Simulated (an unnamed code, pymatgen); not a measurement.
# What does Mn3PtC look like in a diffractometer?

```cif
data_sample
_cell_length_a 3.92663
_cell_length_b 3.92663
_cell_length_c 3.92663
_cell_angle_alpha 90.0000
_cell_angle_beta 90.0000
_cell_angle_gamma 90.0000
_space_group_name_H-M_alt 'Pm-3m'
_space_group_IT_number 221
loop_
_space_group_symop_operation_xyz
  'x,y,z'
  '-x,-y,-z'
  '-y,x,z'
  'y,-x,-z'
  '-x,-y,z'
  'x,y,-z'
  'y,-x,z'
  '-y,x,-z'
  'x,-y,-z'
  '-x,y,z'
  '-y,-x,-z'
  'y,x,z'
  '-x,y,-z'
  'x,-y,z'
  'y,x,-z'
  '-y,-x,z'
  'z,x,y'
  '-z,-x,-y'
  'z,-y,x'
  '-z,y,-x'
  'z,-x,-y'
  '-z,x,y'
  'z,y,-x'
  '-z,-y,x'
  '-z,x,-y'
  'z,-x,y'
  '-z,-y,-x'
  'z,y,x'
  '-z,-x,y'
  'z,x,-y'
  '-z,y,x'
  'z,-y,-x'
  'y,z,x'
  '-y,-z,-x'
  'x,z,-y'
  '-x,-z,y'
  '-y,z,-x'
  'y,-z,x'
  '-x,z,y'
  'x,-z,-y'
  '-y,-z,x'
  'y,z,-x'
  '-x,-z,-y'
  'x,z,y'
  'y,-z,-x'
  '-y,z,x'
  'x,-z,y'
  '-x,z,-y'
loop_
_atom_site_label
_atom_site_type_symbol
_atom_site_fract_x
_atom_site_fract_y
_atom_site_fract_z
_atom_site_occupancy
  Pt1 Pt 0.000000 0.000000 0.000000 1
  Mn1 Mn 0.500000 0.500000 0.000000 1
  C1 C 0.500000 0.500000 0.500000 1
```

A made-up structure: cell and coordinates come from a PBE relaxation of a made-up starting structure.

Give the powder pattern for neutrons of λ = 1 Å, 2θ from 1° to 85° (lines of intensity 2 or more; no thermal factor).

| 2θ (°) | d (Å) | I | hkl |
| --- | --- | --- | --- |
| 14.631 | 3.9266 | 11.1 | 100 |
| 20.749 | 2.7765 | 100.0 | 110 |
| 25.483 | 2.2670 | 7.6 | 111 |
| 33.086 | 1.7560 | 9.2 | 210 |
| 36.348 | 1.6030 | 69.0 | 211 |
| 44.916 | 1.3089 | 6.6 | 221, 300 |
| 47.490 | 1.2417 | 43.0 | 310 |
| 49.963 | 1.1839 | 6.7 | 311 |
| 54.660 | 1.0891 | 3.8 | 320 |
| 56.907 | 1.0494 | 63.9 | 321 |
| 63.339 | 0.9523 | 6.1 | 322, 410 |
| 65.400 | 0.9255 | 39.0 | 411, 330 |
| 67.427 | 0.9008 | 4.2 | 331 |
| 71.398 | 0.8569 | 5.2 | 421 |
| 73.347 | 0.8372 | 22.3 | 332 |
| 79.089 | 0.7853 | 2.9 | 430, 500 |
| 80.976 | 0.7701 | 59.7 | 431, 510 |
| 82.853 | 0.7557 | 4.4 | 511, 333 |

The strongest lines are 110 at 20.75°, 211 at 36.35° and 321 at 56.91°. Calculated with pymatgen: kinematic powder neutron diffraction, constant wavelength, bound coherent scattering lengths of natural elements, Lorentz factor 1/(sin² θ cos θ), nuclear scattering alone.

Intensity goes as |F|² × multiplicity × Lorentz factor, with F = Σ b exp(−B s²) × Σ exp 2πi(hx + ky + lz) over the elements, s = sin θ/λ (b in fm):

| hkl | s (Å⁻¹) | Pt: b·T × phase sum | Mn: b·T × phase sum | C: b·T × phase sum | abs F | m | L | I |
| --- | --- | --- | --- | --- | --- | --- | --- | --- |
| 110 | 0.180 | 9.60 × (1.00) | -3.73 × (-1.00) | 6.65 × (1.00) | 20.0 | 12 | 31.3 | 100.0 |
| 321 | 0.476 | 9.60 × (1.00) | -3.73 × (-1.00) | 6.65 × (1.00) | 20.0 | 48 | 5.0 | 63.9 |
| 421 | 0.583 | 9.60 × (1.00) | -3.73 × (-1.00) | 6.65 × (-1.00) | 6.7 | 48 | 3.6 | 5.2 |

For 110, |F| is 73 % of what all atoms in phase would give; for 421 it is 24 %.

Wall times of the underlying runs (Mn3PtC), all on 4 threads of Intel Xeon Platinum 8259CL at 2.50GHz (Skylake/Cascade Lake), shared host:

| program | run | level | atoms | k-mesh | cutoff | wall time |
| --- | --- | --- | --- | --- | --- | --- |
| pymatgen | neutron powder pattern | – | – | – | – | 1.8 s |
| unnamed code | cell relaxation | PBE, spin-polarised | 5 | 7×7×7 | 420 eV | 14 s |

[Logs are printed without paths, hosts, clocks, repeated set-up lines and the standing remarks that a program may print on its own settings, such as how far it seeks lower states.]

[A formula made up here can match a known compound.]
